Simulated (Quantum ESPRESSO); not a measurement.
# Si L₃ ELNES/XANES of SiO2 (Quartz, P3_121) from DFT

What does one-electron theory with a core hole give for the Si L₃ edge of SiO2 (Quartz, P3_121)?

Program: Quantum ESPRESSO 7.5. Level of theory: X-ray absorption near-edge structure, plane-wave PAW PBE, one-electron final states by a Lanczos continued fraction. Results are calculated unless marked as measured.

## (1) The structure

Symmetry: P3_121, No. 152, trigonal system. The conventional cell has a = 4.916 Å, b = 4.916 Å, c = 5.409 Å, α = 90.00°, β = 90.00°, γ = 120.00°. Si has 4 O at 1.61 Å nearest. Nearest to O lie 2 Si at 1.61 Å. Farther neighbours and most contacts between anions are not listed.

Coordinates:

```cif
data_structure
_symmetry_space_group_name_H-M 'P 1'
_symmetry_Int_Tables_number 1
_cell_length_a 4.9158
_cell_length_b 4.9158
_cell_length_c 5.4091
_cell_angle_alpha 90.000
_cell_angle_beta 90.000
_cell_angle_gamma 120.000
_cell_volume 113.20
loop_
_atom_site_label
_atom_site_type_symbol
_atom_site_fract_x
_atom_site_fract_y
_atom_site_fract_z
_atom_site_occupancy
Si1 Si 0.46970 0.46970 0.00000 1
Si2 Si 0.00000 0.53030 0.66667 1
Si3 Si 0.53030 0.00000 0.33333 1
O4 O 0.85380 0.26800 0.45233 1
O5 O 0.73200 0.58580 0.78567 1
O6 O 0.41420 0.14620 0.11900 1
O7 O 0.26800 0.85380 0.54767 1
O8 O 0.58580 0.73200 0.21433 1
O9 O 0.14620 0.41420 0.88100 1
```

## (2) The field without a hole

A plain self-consistent run shows whether there is a gap, which decides the set-up of the core-hole run.

The PAW data sets are made with ld1.x, with reconstruction data.

Contents of scf.in:

```
&control
   calculation='scf', prefix='x', pseudo_dir='../pp', outdir='tmp', tprnfor=.true.
/
&system
   ibrav=0, nat=9, ntyp=3, nbnd=29
   ecutwfc=47, ecutrho=360
   occupations='smearing', smearing='mv', degauss=0.015
/
&electrons
   conv_thr=9.0e-08, electron_maxstep=120
   mixing_beta=0.5
/
ATOMIC_SPECIES
Sia 1.0 Si.pbe-n-kjpaw.UPF
Si 1.0 Si.pbe-n-kjpaw.UPF
O 1.0 O.pbe-n-kjpaw.UPF
CELL_PARAMETERS angstrom
  4.91580000 0.00000000 0.00000000
  -2.45790000 4.25720768 0.00000000
  0.00000000 0.00000000 5.40910000
ATOMIC_POSITIONS crystal
Sia  0.46970000 0.46970000 0.00000000
Si   0.00000000 0.53030000 0.66666667
Si   0.53030000 0.00000000 0.33333333
O    0.85380000 0.26800000 0.45233333
O    0.73200000 0.58580000 0.78566667
O    0.41420000 0.14620000 0.11900000
O    0.26800000 0.85380000 0.54766667
O    0.58580000 0.73200000 0.21433333
O    0.14620000 0.41420000 0.88100000
K_POINTS automatic
6 6 5 0 0 0
```

On the command line:

```bash
$ OMP_NUM_THREADS=1 mpirun --oversubscribe --bind-to none -np 8 pw.x -nk 8 -in scf.in > scf.out
```

What it wrote:

```text
     [... banner and references ...]
using ibrav=0 with symmetry is DISCOURAGED, use correct ibrav instead

     G-vector sticks info
     --------------------

     Using Slab Decomposition

     bravais-lattice index     =            0
     lattice parameter (alat)  =       9.2895  a.u.
     unit-cell volume          =     763.9073 (a.u.)^3
     number of atoms/cell      =            9
     number of atomic types    =            3
     number of electrons       =        48.00
     number of Kohn-Sham states=           29
     kinetic-energy cutoff     =      47.0000  Ry
     charge density cutoff     =     360.0000  Ry
     scf convergence threshold =      9.0E-08
     mixing beta               =       0.5000
     number of iterations used =            8  plain     mixing
     Exchange-correlation= SLA  PW   PBX  PBC
                           (   1   4   3   4   0   0   0)

     celldm(1)=   9.289516  celldm(2)=   0.000000  celldm(3)=   0.000000
     celldm(4)=   0.000000  celldm(5)=   0.000000  celldm(6)=   0.000000

     crystal axes: (cart. coord. in units of alat)
               a(1) = (   1.000000   0.000000   0.000000 )
               a(2) = (  -0.500000   0.866025   0.000000 )
               a(3) = (   0.000000   0.000000   1.100350 )

     reciprocal axes: (cart. coord. in units 2 pi/alat)
               b(1) = (  1.000000  0.577350 -0.000000 )
               b(2) = (  0.000000  1.154701  0.000000 )
               b(3) = (  0.000000 -0.000000  0.908802 )

     PseudoPot. #1 for Si:     Pseudo is Projector augmented-wave + core cor, Zval =  4.0

     PseudoPot. #2 for Si:     Pseudo is Projector augmented-wave + core cor, Zval =  4.0

     ../pp/O.pbe-n-kjpaw.UPF
     Pseudo is Projector augmented-wave + core cor, Zval =  6.0
     Shape of augmentation charge: PSQ
     Using radial grid of 1095 points,  4 beta functions with:
                l(1) =   0
                l(2) =   0
                l(3) =   1
                l(4) =   1
     Q(r) pseudized with 0 coefficients

     atomic species   valence    mass     pseudopotential
     Sia               4.00     1.00000     Si( 1.00)
     Si                4.00     1.00000     Si( 1.00)
     O                 6.00     1.00000     O ( 1.00)

      2 Sym. Ops. (no inversion) found

   Cartesian axes

     site n.     atom                  positions (alat units)
         1        Sia    tau(   1) = (   0.2348500   0.4067721   0.0000000  )
         2        Si     tau(   2) = (  -0.2651500   0.4592533   0.7335666  )
         3        Si     tau(   3) = (   0.5303000   0.0000000   0.3667833  )
         4        O      tau(   4) = (   0.7198000   0.2320948   0.4977249  )
         5        O      tau(   5) = (   0.4391000   0.5073177   0.8645082  )
         6        O      tau(   6) = (   0.3411000   0.1266129   0.1309416  )
         7        O      tau(   7) = (  -0.1589000   0.7394125   0.6026250  )
         8        O      tau(   8) = (   0.2198000   0.6339306   0.2358417  )
         9        O      tau(   9) = (  -0.0609000   0.3587077   0.9694083  )

     number of k points=    55  Marzari-Vanderbilt smearing, width (Ry)=  0.0150
                       cart. coord. in units 2pi/alat
        k(    1) = (   0.0000000   0.0000000   0.0000000), wk =   0.0111111
        k(    2) = (   0.0000000   0.0000000   0.1817604), wk =   0.0222222
        k(    3) = (   0.0000000   0.0000000   0.3635207), wk =   0.0222222
        k(    4) = (   0.0000000   0.1924501   0.0000000), wk =   0.0444444
        k(    5) = (   0.0000000   0.1924501   0.1817604), wk =   0.0444444
[...]
k(   53) = (  -0.3333333   0.3849002   0.3635207), wk =   0.0444444
        k(   54) = (   0.3333333  -0.3849002   0.3635207), wk =   0.0444444
        k(   55) = (  -0.3333333  -0.3849002  -0.3635207), wk =   0.0444444

     Dense  grid:    88081 G-vectors     FFT dimensions: (  60,  60,  64)

     Smooth grid:    33231 G-vectors     FFT dimensions: (  45,  45,  45)

     Initial potential from superposition of free atoms

     starting charge      47.9983, renormalised to      48.0000
     Starting wfcs are   36 randomized atomic wfcs
     Checking if some PAW data can be deallocated...

     per-process dynamical memory:    93.0 Mb

     Self-consistent Calculation

     iteration #  1     ecut=    47.00 Ry     beta= 0.50
     Davidson diagonalization with overlap
     ethr =  1.00E-02,  avg # of iterations =  4.5

     total energy              =    -389.64643672 Ry
     estimated scf accuracy    <       2.89011220 Ry

     iteration #  2     ecut=    47.00 Ry     beta= 0.50
     Davidson diagonalization with overlap
     ethr =  6.02E-03,  avg # of iterations =  4.0

     total energy              =    -390.76072227 Ry
     estimated scf accuracy    <       0.06753454 Ry

     iteration #  3     ecut=    47.00 Ry     beta= 0.50
     Davidson diagonalization with overlap
     ethr =  1.41E-04,  avg # of iterations = 13.1

     total energy              =    -391.11150051 Ry
     estimated scf accuracy    <       0.43782570 Ry

     iteration #  4     ecut=    47.00 Ry     beta= 0.50
     Davidson diagonalization with overlap
     ethr =  1.41E-04,  avg # of iterations =  3.3

     total energy              =    -391.06183383 Ry
     estimated scf accuracy    <       0.11227934 Ry

     iteration #  5     ecut=    47.00 Ry     beta= 0.50
     Davidson diagonalization with overlap
     ethr =  1.41E-04,  avg # of iterations =  8.9

     total energy              =    -391.13512485 Ry
     estimated scf accuracy    <       0.19140362 Ry

[...]
c_bands:  1 eigenvalues not converged
[...]
total energy              =    -391.13873805 Ry
[...]
iteration # 21     ecut=    47.00 Ry     beta= 0.50
     Davidson diagonalization with overlap
     ethr =  8.28E-09,  avg # of iterations =  2.0

     total energy              =    -391.13873768 Ry
     estimated scf accuracy    <       0.00000208 Ry

     iteration # 22     ecut=    47.00 Ry     beta= 0.50
     Davidson diagonalization with overlap
     ethr =  4.33E-09,  avg # of iterations =  6.5

     total energy              =    -391.13873873 Ry
     estimated scf accuracy    <       0.00000205 Ry

     iteration # 23     ecut=    47.00 Ry     beta= 0.50
     Davidson diagonalization with overlap
     ethr =  4.26E-09,  avg # of iterations =  2.1

     End of self-consistent calculation

          k = 0.0000 0.0000 0.0000 (  4145 PWs)   bands (ev):

   -16.9305 -15.4034 -15.4034 -14.7633 -14.7236 -14.7236  -5.7369  -5.7369
    -2.9154  -2.8792  -2.7210  -2.7210  -0.4340  -0.4340  -0.1901   0.0578
     1.0194   1.0194   1.0481   1.5174   1.5174   1.8305   2.2005   2.2005
     8.5169  11.8305  11.8305  12.2876  12.2876

     [... bands of 54 further k-points ...]

     the Fermi energy is     6.5842 ev

!    total energy              =    -391.13873914 Ry
     total all-electron energy =     -2644.257675 Ry
     estimated scf accuracy    <       0.00000002 Ry
     smearing contrib. (-TS)   =      -0.00000000 Ry
     internal energy E=F+TS    =    -391.13873914 Ry

     The total energy is F=E-TS. E is the sum of the following terms:
     one-electron contribution =    -101.84995159 Ry
     hartree contribution      =      78.34880107 Ry
     xc contribution           =     -64.64828431 Ry
     ewald contribution        =    -138.83709458 Ry
     one-center paw contrib.   =    -164.15220973 Ry

     convergence has been achieved in  23 iterations

     Forces acting on atoms (cartesian axes, Ry/au):

     atom    1 type  1   force =     0.00022646    0.00039225    0.00000000
     atom    2 type  2   force =     0.00022703   -0.00038985    0.00001777
     atom    3 type  2   force =    -0.00045114    0.00000168   -0.00001777
     atom    4 type  3   force =     0.01378068   -0.00062236   -0.00701587
     atom    5 type  3   force =    -0.00635284    0.01223972   -0.00700925
     atom    6 type  3   force =    -0.00742701   -0.01162055   -0.00701590
     atom    7 type  3   force =    -0.00742932    0.01162324    0.00701587
     atom    8 type  3   force =     0.01377633    0.00061814    0.00700925
     atom    9 type  3   force =    -0.00635019   -0.01224225    0.00701590

     Total force =     0.037909     Total SCF correction =     0.000025

     XML data file, charge density, pseudopotentials, collected wavefunctions

=------------------------------------------------------------------------------=
   JOB DONE.
=------------------------------------------------------------------------------=
```

Run time: 68 s. Hardware: 8 MPI ranks of Arm Neoverse V1, shared host; peak memory 0.15 GiB.

Absorbing atoms carry a label of their own (element plus a letter or digit), as the spectrum program needs them as separate species.

The mesh shows a gap of 6.00 eV, so the hole is first treated in a charged cell, without the excited electron.

## (3) Spectrum without a core hole, Si atom 1

This cheap baseline ignores the attraction of the hole: it shows the absorber's empty states as they are in the ground state.

The absorber has 4 O at 1.61 Å (tetrahedral, site symmetry 2).

Contents of xspectra.in:

```
&input_xspectra
   calculation='xanes_dipole', edge='L3'
   prefix='x', outdir='tmp', xiabs=1, xe0=5.5169
   xonly_plot=.false., x_save_file='xanes.sav'
   xniter=3000, xcheck_conv=20, xerror=0.005
   xcoordcrys=.false., xepsilon(1)=1, xepsilon(2)=0, xepsilon(3)=0
/
&plot
   xnepoint=413, xemin=-10, xemax=45, terminator=.true., cut_occ_states=.true.
   xgamma=0.4
/
&pseudos
   filecore='../Si.wfc'
/
&cut_occ
   cut_desmooth=0.1, cut_stepl=0.05, cut_stepu=0.05, cut_ierror=1e-5
/
5 5 4 0 0 0
```

On the command line:

```bash
$ OMP_NUM_THREADS=1 mpirun --oversubscribe --bind-to none -np 8 xspectra.x -nk 8 -in xspectra.in > xspectra.out
```

What it wrote:

```text
     [... banner and references ...]
Reading input_file

     calculation: xanes_dipole

     xepsilon  [cartesian coordinates]:   1.000000   0.000000   0.000000

     xonly_plot: FALSE
        => complete calculation: Lanczos + spectrum plot

     filecore (core-wavefunction file): ../Si.wfc

     main plot parameters:
        cut_occ_states: TRUE
        gamma_mode:  constant
        -> using xgamma [eV]:  0.40
        xemin [eV]: -10.00
        xemax [eV]:  45.00
        xnepoint:  413
        xe0 [eV]:   5.516900 (energy zero read in input file)

[...]
Results of STEP 1 successfully written in x_save_file
     x_save_file name:
     ->  xanes.sav
     x_save_file version:  2

     ... End STEP 1 ...

     ... Begin STEP 2 ...

     The spectrum is calculated using the following parameters:
        xe0 [eV]:    5.5169
        the occupied states are elimintate from the spectrum
        xemin [eV]: -10.00
        xemax [eV]:  45.00
        xnepoint:  413
        constant broadening parameter [eV]:    0.400
        Core level energy [eV]:  -99.20
         (from electron binding energy of neutral atoms in X-ray data booklet)

     Cross-section successfully written in xanes.dat

     ... End STEP 2 ...

                                END JOB XSpectra
```

Run time: 4.4 min. Hardware: 8 MPI ranks; peak memory 0.12 GiB; 35 min of CPU time.

The Si L₃ spectrum, Si atom 1, no core hole (energy from the lowest empty level; intensity scaled to a mean of 1 over the first 20 eV; the points at xe0, where the cut of filled states can leave a spike, are interpolated; polarised curves are means over the symmetry-equivalent atoms):

```csv
E (eV),isotropic,ε ⊥ c,ε ∥ c
-2.0,0.03,0.03,0.03
-1.5,0.03,0.03,0.03
-1.0,0.04,0.04,0.04
-0.5,0.05,0.05,0.05
0.0,0.07,0.07,0.06
0.5,0.10,0.10,0.09
1.0,0.13,0.14,0.13
1.5,0.18,0.18,0.16
2.0,0.27,0.28,0.26
2.5,0.40,0.41,0.39
3.0,0.68,0.69,0.64
3.5,0.95,0.99,0.86
4.0,1.01,1.08,0.89
4.5,1.13,1.16,1.08
5.0,1.15,1.09,1.26
5.5,1.19,1.12,1.33
6.0,1.28,1.23,1.37
6.5,1.29,1.29,1.28
7.0,1.19,1.19,1.18
7.5,1.07,1.05,1.11
8.0,0.96,0.94,0.99
8.5,1.00,1.03,0.94
9.0,1.21,1.31,1.02
9.5,1.40,1.53,1.13
10.0,1.17,1.27,0.97
10.5,1.03,1.04,0.99
11.0,1.20,1.20,1.20
11.5,1.20,1.16,1.27
12.0,1.09,0.99,1.29
12.5,0.99,0.88,1.21
13.0,0.97,0.87,1.15
13.5,0.95,0.90,1.07
14.0,0.88,0.87,0.90
14.5,1.01,1.02,0.98
15.0,1.17,1.20,1.10
15.5,1.20,1.23,1.14
16.0,1.15,1.17,1.12
16.5,1.15,1.14,1.17
17.0,1.11,1.10,1.12
17.5,1.19,1.21,1.15
18.0,1.19,1.21,1.16
18.5,1.35,1.37,1.30
19.0,1.37,1.39,1.31
19.5,1.30,1.30,1.30
20.0,1.34,1.33,1.35
20.5,1.23,1.24,1.21
21.0,1.32,1.32,1.33
21.5,1.51,1.49,1.54
22.0,1.69,1.66,1.75
22.5,1.65,1.64,1.67
23.0,1.65,1.62,1.71
23.5,1.79,1.76,1.86
24.0,1.73,1.68,1.82
24.5,1.79,1.74,1.90
25.0,1.90,1.85,2.00
25.5,1.98,1.94,2.06
26.0,2.06,2.04,2.10
26.5,2.08,2.10,2.04
27.0,2.23,2.28,2.14
27.5,2.23,2.28,2.13
28.0,2.25,2.30,2.17
28.5,2.47,2.51,2.38
29.0,2.44,2.51,2.29
29.5,2.25,2.30,2.15
30.0,2.27,2.31,2.21
30.5,2.15,2.14,2.17
31.0,2.24,2.18,2.35
31.5,2.48,2.42,2.62
32.0,2.45,2.37,2.60
```

Main maxima below 24 eV (height): 6.2 eV (1.30), 9.4 eV (1.40), 18.8 eV (1.42), 19.8 eV (1.34), 22.1 eV (1.71) and 23.4 eV (1.79). At an L edge the dipole rule allows s and d final states: the first features are the absorber's empty s states, and d weight takes over some eV higher.

## (4) Another broadening

The final state's lifetime shortens with energy, so measured features broaden above the edge; the saved Lanczos coefficients are redrawn with a width that grows.

Contents of xspectra_plot.in:

```
&input_xspectra
   calculation='xanes_dipole', edge='L3'
   prefix='x', outdir='tmp', xiabs=1, xe0=5.5169
   xonly_plot=.true., x_save_file='xanes.sav'
   xniter=3000, xcheck_conv=20, xerror=0.005
   xcoordcrys=.false., xepsilon(1)=1, xepsilon(2)=0, xepsilon(3)=0
/
&plot
   xnepoint=413, xemin=-10, xemax=45, terminator=.true., cut_occ_states=.true.
   gamma_mode='variable', gamma_energy(1)=4, gamma_energy(2)=25, gamma_value(1)=0.3, gamma_value(2)=2.5
/
&pseudos
   filecore='../Si.wfc'
/
&cut_occ
   cut_desmooth=0.1, cut_stepl=0.05, cut_stepu=0.05, cut_ierror=1e-5
/
5 5 4 0 0 0
```

On the command line:

```bash
$ OMP_NUM_THREADS=1 xspectra.x -in xspectra_plot.in > xspectra_plot.out
```

What it wrote:

```text
     [... banner and references ...]
Reading input_file
     -------------------------------------------------------------------------

     calculation: xanes_dipole

     xonly_plot: TRUE
        => only the spectrum plot

     main plot parameters:
        cut_occ_states: TRUE
        gamma_mode:  variable
        -> first, constant up to point ( 4.00, 0.30) [eV]
        -> then, linear up to point (25.00, 2.50) [eV]
        -> finally, constant up to xemax
        xemin [eV]: -10.00
        xemax [eV]:  45.00
        xnepoint:  413
[...]
xemin [eV]: -10.00
        xemax [eV]:  45.00
        xnepoint:  413
        energy-dependent broadening parameter:
         -> first, constant up to point ( 4.00, 0.30) [eV]
         -> then, linear up to point (25.00, 2.50) [eV]
         -> finally, constant up to xemax
        Core level energy [eV]:  -99.20
         (from electron binding energy of neutral atoms in X-ray data booklet)

     Cross-section successfully written in xanes.dat

     -------------------------------------------------------------------------
                                END JOB XSpectra
     -------------------------------------------------------------------------
[key lines of the parts left out:]
Fermi level [eV]:   2.5170
```

It took 16 s on 1 MPI rank; peak memory 0.05 GiB.

With a Lorentzian half width 0.3 eV up to 4 eV, rising linearly to 2.5 eV at 25 eV (counted from xe0, 3.0 eV below the zero used here), the maxima are 6.2 eV (1.20) and 9.4 eV (1.17).

## (5) Cell without a hole, the energy reference

The photon energy needs a difference of total energies, so the cell and mesh of the coming hole run are first run without a hole.

Contents of scf.in:

```
&control
   calculation='scf', prefix='x', pseudo_dir='../pp', outdir='tmp', tprnfor=.true.
/
&system
   ibrav=0, nat=9, ntyp=2, nbnd=28
   ecutwfc=47, ecutrho=360
   occupations='fixed'
/
&electrons
   conv_thr=9.0e-08, electron_maxstep=120
   mixing_beta=0.5
/
ATOMIC_SPECIES
Si 1.0 Si.pbe-n-kjpaw.UPF
O 1.0 O.pbe-n-kjpaw.UPF
CELL_PARAMETERS angstrom
  2.45790000 -4.25720768 0.00000000
  -2.45790000 -4.25720768 0.00000000
  0.00000000 0.00000000 -5.40910000
ATOMIC_POSITIONS crystal
Si   0.00000000 0.53030000 0.00000000
Si   0.46970000 0.00000000 0.33333333
Si   0.53030000 0.46970000 0.66666667
O    0.58580000 0.14620000 0.54766667
O    0.14620000 0.26800000 0.21433333
O    0.26800000 0.58580000 0.88100000
O    0.41420000 0.73200000 0.45233333
O    0.85380000 0.41420000 0.78566667
O    0.73200000 0.85380000 0.11900000
K_POINTS automatic
4 4 4 0 0 0
```

On the command line:

```bash
$ OMP_NUM_THREADS=1 mpirun --oversubscribe --bind-to none -np 8 pw.x -nk 8 -in scf.in > scf.out
```

What it wrote:

```text
     [... banner and references ...]
[banner, memory and clock lines left out]
using ibrav=0 with symmetry is DISCOURAGED, use correct ibrav instead

     G-vector sticks info

     bravais-lattice index     =            0
     lattice parameter (alat)  =       9.2895  a.u.
     unit-cell volume          =     763.9073 (a.u.)^3
     number of atoms/cell      =            9
     number of atomic types    =            2
     number of electrons       =        48.00
[...]
Forces acting on atoms (cartesian axes, Ry/au):

     atom    1 type  1   force =     0.00023164    0.00040121    0.00000000
     atom    2 type  1   force =     0.00023164   -0.00040121    0.00000000
     atom    3 type  1   force =    -0.00046328    0.00000000   -0.00000000
[...]
atom    8 type  2   force =     0.01364298    0.00058926    0.00695962
     atom    9 type  2   force =    -0.00631118   -0.01210979    0.00695962

     Total force =     0.037552     Total SCF correction =     0.000150

     XML data file, charge density, pseudopotentials, collected wavefunctions
[key lines of the parts left out:]
!    total energy              =    -391.13874167 Ry
convergence has been achieved in  18 iterations
```

The job ended after 30 s (8 MPI ranks; peak memory 0.13 GiB; 4 min of CPU time).

Reference energy: -35976.959 eV with the cores included.

(Part 1 of 4 ends here.)

[Banner, clock and machine lines of the logs are left out without a mark of their own.]

[Logs are printed without paths, hosts, clocks, repeated set-up lines and the standing remarks that a program may print on its own settings, such as how far it seeks lower states.]

[Hosts, paths, dates, database ids (printed as entryN), source tags and the programs' standing remarks are cut or masked in the printed files.]

[Lists of maxima count a maximum above −3 eV only where it reaches 4 % of the highest in the window and stands out from its surroundings by 2 % of it (1.5 % where it reaches 55 %); shoulders and weaker maxima are passed over, and of the rest the first, up to two pre-edge ones and the few strongest are named.]
